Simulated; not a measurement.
# SnS2 monolayer (2H) under uniaxial strain along a, the zigzag direction, with the width clamped, part 2 of 2

Wanted: the shifts of the zone-centre modes of SnS2 monolayer (2H) with strain.

DFT PBE, scalar-relativistic, plane waves, PAW; PAW set soft_1.

So far. Step 4 (Tight relaxation): The largest force component left is 0.19 meV/Å, within the tolerances set.

**5. Zone-centre response at rest**

Phonons follow from the second derivative of the energy, found here by linear response.

The modes at rest are the reference of the series.

File input.yaml:

```yaml
crystal:
  lattice:
    - [3.6146835412, 0.0, 0.0]
    - [-1.8073417706, 3.1304077733, 0.0]
    - [0.0, 0.0, 30.0]
  atoms:
    - { symbol: Sn, position: [0.3333333333, 0.6666666667, 0.3333333333] }
    - { symbol: S, position: [0.6666666667, 0.3333333333, 0.3871938673] }
    - { symbol: S, position: [0.6666666667, 0.3333333333, 0.2794727994] }
  periodic: [true, true, false]
kpoints:
  mp_grid: { grid: [9, 9, 1] }
hamiltonian:
  xc: pbe
  pseudopotentials: { kind: paw, paw: { folder: soft_1 } }
scf:
  occupations: { method: fixed }
output:
  eigenvalues: true
phonons:
  method: dfpt
```

Run with:

```sh
$ dft run input.yaml --threads 4 --pin off --max-ram 16384MiB --backend cpu --events-out ev --progress --plain --runs-dir out
```

Numbers of over 12 decimals in the logs are rounded to 6 here.

The log of the run:

```text
[...]
Crystal: 3 atoms, lattice volume = 339.463 Å³
Basis set: ecut = 420 eV, 6569 PW (Γ), exchange–correlation on 50×50×432 points (8 copies of the dense FFT grid, shifted against one another)
Bands: 17, of which v1, the nominal top of the filled ones, is band 13 counted from 1 (12 counted from 0)
Symmetry: 12 space group operations
k-points: 25 of 81 (irreducible under 2 space group operations, time reversal used)
[...]
SCF iter   1: F=—  HF=-7829.347585 eV  |F-HF|=—  |Δ(HF+E_count)|=         —  Δρ=1.86e-2  dr2=2.25e0  ethr=3.10e-3  ⟨swp⟩=8.4  Hψ=2706  notcnv=0  defer=49
[...]
SCF iter  10: F=-7828.700767 eV  HF=-7828.700767 eV  |F-HF|=1.00e-11  |Δ(HF+E_count)|=  6.28e-11  Δρ=4.43e-8  dr2=4.10e-12  ethr=1.00e-12  ⟨swp⟩=22.4  Hψ=5510  notcnv=0
SCF 1 converged in 10 iterations: F = -7828.700767 eV  dr2 = 4.10e-12
[...]
DFPT response loops at Γ: preconditioner auto → none (the input reference at scf.mixing.eps_inf says where Resta's filter doesn't serve); β = 0.50; Broyden in place of MSR1
SCF converged after 10 iterations
Free energy (F): -7828.700767 eV
[...]
Internal energy: -7828.700767 eV  (E = F + TS)
E sigma→0 (E₀):  -7828.700767 eV
Fermi energy:    -6.426501 eV
[...]
--- Band table (eV; the first three rows and the last of 25) ---
  k-point 0: bands = [... 9 lower, -7.1935, -7.1935, -6.4265, -6.4265, -5.3289, -1.8501, -1.3855, -1.3855]
  k-point 1: bands = [... 9 lower, -7.8296, -7.4150, -6.9867, -6.5087, -4.7375, -1.9417, -1.2885, -1.1376]
  k-point 2: bands = [... 9 lower, -8.4810, -7.8958, -7.2976, -6.7036, -4.5493, -2.6619, -0.7500, -0.7299]
  k-point 24: bands = [... 9 lower, -9.6740, -9.6579, -7.7287, -6.8245, -4.6487, -2.8160, -0.8731, -0.1523]
--- Phonons (Γ-DFPT): 4 representative perturbations + reference, on 25 of 81 k-points (Σ response iterations 19) ---
  k mesh reduced under 2 symmetry operations, with k and −k counted as one. Each operation leaves every solved perturbation unchanged. A smaller set is not used because it would not reduce the number of displacements times k-points to solve
  ASR residual: 4.358e-5 → 0.000e0 eV/Å²; symmetrization residual: 1.285e-5 eV/Å²
  ASR residual per site (eV/Å²): 4.36e-5 4.05e-5 4.05e-5
  Γ frequencies (cm⁻¹): -119.26 -119.26 0.00 0.00 0.00 184.60 184.60 334.97 350.07
  non-analytic LO–TO correction: not included (Born effective charges unavailable; polar crystals: no LO–TO splitting at Γ)
```

Run time: 29 s. Hardware: 4 threads of Arm Neoverse V1, shared host; peak memory 0.98 GiB; 1.8 min of CPU time.

In the SCF lines HF is the Harris–Foulkes energy and dr2 the Hartree energy of the density residual, in eV; the loop may stop once dr2 is under the threshold and the program's other checks hold. Hψ counts applications of the Hamiltonian.

This step gave:

* sum-rule residual before enforcement: 4.36e-5 eV/Å²
* point group: -6m2
* highest optical mode at the zone centre (no LO-TO term): 350.1 cm⁻¹
* lowest optical zone-centre mode: -119.3 cm⁻¹

Without the LO-TO term. Patterns of degenerate modes are one choice out of their space. Modes at Γ, with each element's share of the kinetic energy (negative means imaginary):

```
mode  frequency (cm⁻¹)  symmetry  Sn %  S %
   1            -119.3       E''     0  100
   2            -119.3       E''     0  100
   3               0.0  acoustic    65   35
   4               0.0  acoustic    65   35
   5               0.0  acoustic    65   35
   6             184.6        E'    35   65
   7             184.6        E'    35   65
   8             335.0      A2''    35   65
   9             350.1       A1'     0  100
```

Displacements in mode 2 (-119.3 cm⁻¹), the largest set to 1:
```
Sn1  0.00  0.00  0.00
S2   0.13 -1.00  0.00
S3  -0.13  1.00  0.00
```

Displacements in mode 8 (335.0 cm⁻¹), the largest set to 1:
```
Sn1  0.00  0.00  0.54
S2   0.00  0.00 -1.00
S3   0.00  0.00 -1.00
```

Before it was imposed, the acoustic sum rule was missed by 4.4e-5 eV/Å². Small misses are needed for a sound result but don't prove that mesh and cutoff are converged. The lowest optical mode is imaginary, 119.3i cm⁻¹, so the energy falls along it.

**6. Relaxation of a member: uniaxial strain of +5 % along a, the zigzag direction, with the width clamped**

The cell takes a uniaxial strain of +5 % along a, the zigzag direction, with the width clamped. The cell is held, and the atoms relax in it.

File input.yaml:

```yaml
crystal:
  lattice:
    - [3.7954177182, 0.0, 0.0]
    - [-1.8977088591, 3.1304077733, 0.0]
    - [0.0, 0.0, 30.0]
  atoms:
    - { symbol: Sn, position: [0.3328962024, 0.6657924048, 0.3333333333] }
    - { symbol: S, position: [0.6668852322, 0.3337704643, 0.3870178177] }
    - { symbol: S, position: [0.6668852322, 0.3337704643, 0.279648849] }
  periodic: [true, true, false]
kpoints:
  mp_grid: { grid: [9, 9, 1] }
hamiltonian:
  xc: pbe
  pseudopotentials: { kind: paw, paw: { folder: soft_1 } }
scf:
  occupations: { method: gaussian, width: 0.02 }
output:
  forces: true
  stress: true
  eigenvalues: true
relax:
  adjacent_minimum: "off"
  f_tol: 0.001
  max_steps: 60
```

The log of the run:

```text
[...]
--- Relaxed structure (4 steps of the walk, 3 accepted, 0 SCFs on fresh bases) ---
  F+E_penalty+E_count = -7828.63016378 eV   max|allowed force component| = 4.304e-5 eV/Å
  cell:  # Å, volume = 356.4362 Å³
    - [3.7954177182, 0.0, 0.0]
    - [-1.8977088591, 3.1304077733, 0.0]
    - [0.0, 0.0, 30.0]
  atoms:
    - { symbol: Sn, position: [0.332982, 0.665965, 0.333333] }
    - { symbol: S, position: [0.666842, 0.333684, 0.386989] }
    - { symbol: S, position: [0.666842, 0.333684, 0.279677] }
[key lines of the parts left out:]
SCF converged after 4 iterations
Free energy (F): -7828.630164 eV
Fermi energy:    -6.224211 eV
P = ½ c Tr σ = -2.3761 N/m
```

Run time: 18 s. Hardware: 4 threads; peak memory 0.64 GiB; 70 s of CPU time.

No atom moved by 0.005 Å in the relaxation.

Numbers from this step:

```yaml
gap_on_the_k_mesh: 0.5550 eV
area_per_atom: 3.96 Å²
```

The largest force component left is 0.044 meV/Å.

**7. Zone-centre modes of the member: uniaxial strain of +5 % along a, the zigzag direction, with the width clamped**

The zone-centre modes follow for uniaxial strain of +5 % along a, the zigzag direction, with the width clamped.

input.yaml, the sections that differ from step 6:

```yaml
crystal:
  lattice:
    - [3.7954177182, 0.0, 0.0]
    - [-1.8977088591, 3.1304077733, 0.0]
    - [0.0, 0.0, 30.0]
  atoms:
    - { symbol: Sn, position: [0.3329823152, 0.6659646305, 0.3333333333] }
    - { symbol: S, position: [0.6668421757, 0.3336843515, 0.3869894012] }
    - { symbol: S, position: [0.6668421757, 0.3336843515, 0.2796772654] }
  periodic: [true, true, false]
scf:
  occupations: { method: fixed }
output:
  eigenvalues: true
phonons:
  method: dfpt
# kpoints, hamiltonian: as in step 6
# relax: removed
```

The log of the run:

```text
zone centre: on kpoints.mp_grid the ground state, and the responses unless they are solved on pairs of k-points, stand on 25 of the mesh's 81 k-points, reduced under 2 symmetry operations, with k and −k counted as one. Each operation leaves every solved displacement unchanged or reverses it
[...]
Crystal: 3 atoms, lattice volume = 356.436 Å³
Basis set: ecut = 420 eV, 6953 PW (Γ), exchange–correlation on 54×54×432 points (8 copies of the dense FFT grid, shifted against one another)
Bands: 17, of which v1, the nominal top of the filled ones, is band 13 counted from 1 (12 counted from 0)
Symmetry: 4 space group operations
k-points: 25 of 81 (irreducible under 2 space group operations, time reversal used)
[...]
SCF iter   1: F=—  HF=-7829.295536 eV  |F-HF|=—  |Δ(HF+E_count)|=         —  Δρ=1.81e-2  dr2=2.37e0  ethr=3.10e-3  ⟨swp⟩=7.5  Hψ=2545  notcnv=0  defer=48
[...]
SCF iter  10: F=-7828.630164 eV  HF=-7828.630164 eV  |F-HF|=7.28e-12  |Δ(HF+E_count)|=  1.39e-10  Δρ=1.02e-7  dr2=2.72e-11  ethr=1.00e-12  ⟨swp⟩=21.9  Hψ=5447  notcnv=0
SCF 1 converged in 10 iterations: F = -7828.630164 eV  dr2 = 2.72e-11
[...]
SCF converged after 10 iterations
Free energy (F): -7828.630164 eV
[...]
Internal energy: -7828.630164 eV  (E = F + TS)
E sigma→0 (E₀):  -7828.630164 eV
Fermi energy:    -6.501448 eV
[...]
--- Band table (eV; the first three rows and the last of 25) ---
  k-point 0: bands = [... 9 lower, -7.4939, -7.2936, -6.6857, -6.5014, -5.7354, -2.2717, -1.9884, -1.4590]
  k-point 1: bands = [... 9 lower, -7.7292, -7.6948, -7.0022, -6.7738, -5.1793, -2.0502, -1.7357, -1.7233]
  k-point 2: bands = [... 9 lower, -8.4146, -8.2330, -7.1763, -6.9817, -5.0437, -2.7342, -1.3043, -1.1940]
  k-point 24: bands = [... 9 lower, -9.6323, -9.5115, -7.7731, -6.7897, -4.7796, -2.8323, -0.8816, -0.2751]
[...]
ASR residual: 6.274e-5 → 0.000e0 eV/Å²; symmetrization residual: 6.527e-6 eV/Å²
  ASR residual per site (eV/Å²): 6.27e-5 4.36e-5 4.36e-5
  Γ frequencies (cm⁻¹): -147.63 -123.71 0.00 0.00 0.00 160.26 179.05 315.27 344.10
[...]
```

Run time: 37 s. Hardware: 4 threads; peak memory 1 GiB.

Numbers from this step:

- sum-rule residual before enforcement: 6.27e-5 eV/Å²
- point group: mm2
- highest optical mode at the zone centre (no LO-TO term): 344.1 cm⁻¹
- lowest optical zone-centre mode: -147.6 cm⁻¹

Without the LO-TO term. Patterns of degenerate modes are one choice out of their space. The modes at Γ (shares of kinetic energy by element, %) (negative means imaginary):

```
mode  frequency (cm⁻¹)  symmetry  Sn %  S %
   1            -147.6        A2     0  100
   2            -123.7        B1     0  100
   3               0.0  acoustic    65   35
   4               0.0  acoustic    65   35
   5               0.0  acoustic    65   35
   6             160.3        B2    35   65
   7             179.1        A1    35   65
   8             315.3        B1    35   65
   9             344.1        A1     0  100
```

Displacements in mode 1 (-147.6 cm⁻¹), the largest set to 1:
```
Sn1  0.00  0.00  0.00
S2   1.00  0.00  0.00
S3  -1.00  0.00  0.00
```

Displacements in mode 2 (-123.7 cm⁻¹), the largest set to 1:
```
Sn1  0.00  0.00 -0.01
S2   0.00 -1.00  0.02
S3   0.00  1.00  0.02
```

The lowest optical mode is imaginary, 147.6i cm⁻¹, so the energy falls along it, and the highest lies at 344.1 cm⁻¹.

**8. Relaxation of a member: uniaxial strain of -3 % along a, the zigzag direction, with the width clamped**

The cell takes a uniaxial strain of -3 % along a, the zigzag direction, with the width clamped. The cell is held, and the atoms relax in it.

File input.yaml:

```yaml
crystal:
  lattice:
    - [3.506243035, 0.0, 0.0]
    - [-1.7531215175, 3.1304077733, 0.0]
    - [0.0, 0.0, 30.0]
  atoms:
    - { symbol: Sn, position: [0.3339688369, 0.6679376738, 0.3333333333] }
    - { symbol: S, position: [0.6663489149, 0.3326978297, 0.3873158304] }
    - { symbol: S, position: [0.6663489149, 0.3326978297, 0.2793508363] }
  periodic: [true, true, false]
kpoints:
  mp_grid: { grid: [9, 9, 1] }
hamiltonian:
  xc: pbe
  pseudopotentials: { kind: paw, paw: { folder: soft_1 } }
scf:
  occupations: { method: gaussian, width: 0.02 }
output:
  forces: true
  stress: true
  eigenvalues: true
relax:
  adjacent_minimum: "off"
  f_tol: 0.001
  max_steps: 60
```

The log of the run:

```text
[...]
Crystal: 3 atoms, lattice volume = 329.279 Å³
Basis set: ecut = 420 eV, 6371 PW (Γ), exchange–correlation on 48×48×432 points (8 copies of the dense FFT grid, shifted against one another)
Bands: 17, of which v1, the nominal top of the filled ones, is band 13 counted from 1 (12 counted from 0)
Symmetry: 4 space group operations
[...]
--- Relaxed structure (5 steps of the walk, 4 accepted, 0 SCFs on fresh bases) ---
  F+E_penalty+E_count = -7828.67042271 eV   max|allowed force component| = 2.155e-5 eV/Å
  cell:  # Å, volume = 329.2791 Å³
    - [3.506243035, 0.0, 0.0]
    - [-1.7531215175, 3.1304077733, 0.0]
    - [0.0, 0.0, 30.0]
  atoms:
    - { symbol: Sn, position: [0.334420, 0.668840, 0.333333] }
    - { symbol: S, position: [0.666123, 0.332246, 0.387384] }
    - { symbol: S, position: [0.666123, 0.332246, 0.279283] }
[key lines of the parts left out:]
SCF converged after 4 iterations
Free energy (F): -7828.670423 eV
Fermi energy:    -5.868658 eV
P = ½ c Tr σ = 1.8213 N/m
```

It took 21 s on 4 threads; peak memory 0.61 GiB; 79 s of CPU time.

No atom moved by 0.005 Å in the relaxation.

Numbers from this step:

* gap on the k-mesh: 0.6915 eV
* area per atom: 3.659 Å²

The largest force component left is 0.022 meV/Å.

**9. Modes of this member: uniaxial strain of -3 % along a, the zigzag direction, with the width clamped**

The zone-centre modes follow for uniaxial strain of -3 % along a, the zigzag direction, with the width clamped.

input.yaml, the sections that differ from step 8:

```yaml
crystal:
  lattice:
    - [3.506243035, 0.0, 0.0]
    - [-1.7531215175, 3.1304077733, 0.0]
    - [0.0, 0.0, 30.0]
  atoms:
    - { symbol: Sn, position: [0.3344202027, 0.6688404055, 0.3333333333] }
    - { symbol: S, position: [0.6661232319, 0.3322464639, 0.387383584] }
    - { symbol: S, position: [0.6661232319, 0.3322464639, 0.2792830827] }
  periodic: [true, true, false]
scf:
  occupations: { method: fixed }
output:
  eigenvalues: true
phonons:
  method: dfpt
# kpoints, hamiltonian: as in step 8
# relax: removed
```

The log of the run:

```text
[...]
Crystal: 3 atoms, lattice volume = 329.279 Å³
Basis set: ecut = 420 eV, 6371 PW (Γ), exchange–correlation on 48×48×432 points (8 copies of the dense FFT grid, shifted against one another)
Bands: 17, of which v1, the nominal top of the filled ones, is band 13 counted from 1 (12 counted from 0)
Symmetry: 4 space group operations
k-points: 25 of 81 (irreducible under 2 space group operations, time reversal used)
[...]
k-point 2: bands = [... 9 lower, -8.5399, -7.6195, -7.3724, -6.4793, -4.2563, -2.5627, -0.3999, -0.3577]
  k-point 24: bands = [... 9 lower, -9.7578, -9.6547, -7.6933, -6.8401, -4.5783, -2.8210, -0.8727, -0.1027]
  ° read free of the cell's end (the report's vacuum.weakly_bound_levels)
[...]
ASR residual: 4.630e-5 → 0.000e0 eV/Å²; symmetrization residual: 5.120e-6 eV/Å²
  ASR residual per site (eV/Å²): 1.45e-5 4.63e-5 4.63e-5
  Γ frequencies (cm⁻¹): -115.02 -101.85 0.00 0.00 0.00 188.96 195.43 346.81 353.69
[...]
[key lines of the parts left out:]
SCF converged after 11 iterations
Free energy (F): -7828.670423 eV
Fermi energy:    -6.214003 eV
```

Elapsed: 34 s, on 4 threads; peak memory 0.94 GiB; 2.1 min of CPU time.

Numbers from this step:

- sum-rule residual before enforcement: 4.63e-5 eV/Å²
- highest optical mode at the zone centre (no LO-TO term): 353.7 cm⁻¹
- lowest optical zone-centre mode: -115.0 cm⁻¹

Without the LO-TO term. Patterns of degenerate modes are one choice out of their space. Modes at Γ, with each element's share of the kinetic energy (negative means imaginary):

```
mode  frequency (cm⁻¹)  symmetry  Sn %  S %
   1            -115.0        B1     0  100
   2            -101.8        A2     0  100
   3               0.0  acoustic    65   35
   4               0.0  acoustic    65   35
   5               0.0  acoustic    65   35
   6             189.0        A1    35   65
   7             195.4        B2    35   65
   8             346.8        B1    35   65
   9             353.7        A1     0  100
```

The lowest optical mode is imaginary, 115.0i cm⁻¹, so the energy falls along it, and the highest lies at 353.7 cm⁻¹.

**10. The series together**

The members are set side by side, also those not shown above.

Energies are extrapolated to zero smearing, and E0 is that at rest; imaginary frequencies occur in the series; the cell is clamped and the atoms are relaxed. State of the crystal along the series:

```
strain (%)  E - E0 (meV/atom)  gap on mesh (eV)
        -3              10.12            0.6915
        -2              4.394            0.7506
        -1              1.073            0.8043
         0                  0             0.853
         1              1.032            0.7995
         2               4.03            0.7416
         3              8.863            0.6807
         4              15.41             0.618
         5              23.53             0.555
```

Optical modes are counted from below at rest and tracked from member to member by their patterns, and modes that stay within 0.3 cm⁻¹ of each other stand once; labels, where given, are those at rest, then, where named, those of the strained cell; imaginary frequencies occur in the series; the cell is clamped and the atoms are relaxed. Optical modes along the series:

```
strain (%)  optical mode 1 E'' to A2 single part (cm⁻¹)  optical mode 2 E'' single part (cm⁻¹)  optical mode 3 E' single part (cm⁻¹)  optical mode 4 E' to A1 single part (cm⁻¹)  optical mode 5 A2'' (cm⁻¹)  optical mode 6 A1' to A1 (cm⁻¹)
        -3                                       -101.8                                   -115                                 195.4                                         189                       346.8                            353.7
        -2                                       -107.5                                 -116.6                                 192.2                                       187.4                       342.9                            352.5
        -1                                       -113.4                                   -118                                 188.5                                         186                       338.9                            351.3
         0                                       -119.3                                 -119.3                                 184.6                                       184.6                         335                            350.1
         1                                       -125.1                                 -120.4                                 180.3                                       183.3                         331                            348.9
         2                                       -130.9                                 -121.4                                 175.8                                       182.2                       327.1                            347.7
         3                                       -136.6                                 -122.2                                 170.9                                       181.1                       323.1                            346.5
         4                                       -142.2                                   -123                                 165.7                                         180                       319.2                            345.3
         5                                       -147.6                                 -123.7                                 160.3                                       179.1                       315.3                            344.1
```

Value and slope at zero strain of a cubic (a lower polynomial where under five rows exist) through the rows within 2 % of rest. Slopes at rest:

```
                               mode  frequency (cm⁻¹)  shift per percent of strain (cm⁻¹)
      optical mode 3 E' single part             184.6                               -4.09
optical mode 4 E' to A1 single part             184.6                               -1.32
                optical mode 5 A2''               335                               -3.96
           optical mode 6 A1' to A1             350.1                               -1.21
```

**11. Results**

| Item | Value |
| --- | --- |
| members | 9 |
| highest optical mode at the zone centre (no LO-TO term), at rest | 350.1 cm⁻¹ |
| optical mode 3 E' single part, shift per percent | -4.09 cm⁻¹ |
| optical mode 4 E' to A1 single part, shift per percent | -1.32 cm⁻¹ |
| optical mode 5 A2'', shift per percent | -3.96 cm⁻¹ |
| optical mode 6 A1' to A1, shift per percent | -1.21 cm⁻¹ |

The strain lowers the symmetry: the level at 184.6 cm⁻¹ splits, into 160.3 and 179.1 cm⁻¹ at +5 %. The fastest shift in the table of slopes is -4.1 cm⁻¹ for each percent (optical mode 3 E' single part). The width is clamped, so the contraction across the strain that a free sheet shows is left out. A mode is imaginary at strain (%) -3, -2, -1, 0, 1, 2, 3, 4 and 5, where this structure is not a minimum. These are harmonic frequencies at zero temperature: anharmonic shifts, linewidths and thermal expansion are left out. Spin-orbit coupling is left out, which can matter for the heavy elements here. The starting cell was built on a prototype and not taken from a measurement. Only the zone centre was solved, so an instability at another wavevector cannot show here. In a sheet the LO-TO splitting vanishes at the zone centre, so no such term is missing here.

[Logs are printed without paths, hosts, clocks, repeated set-up lines and the standing remarks that a program may print on its own settings, such as how far it seeks lower states.]

[Hosts, paths, dates, database ids (printed as entryN), source tags and the programs' standing remarks are cut or masked in the printed files.]
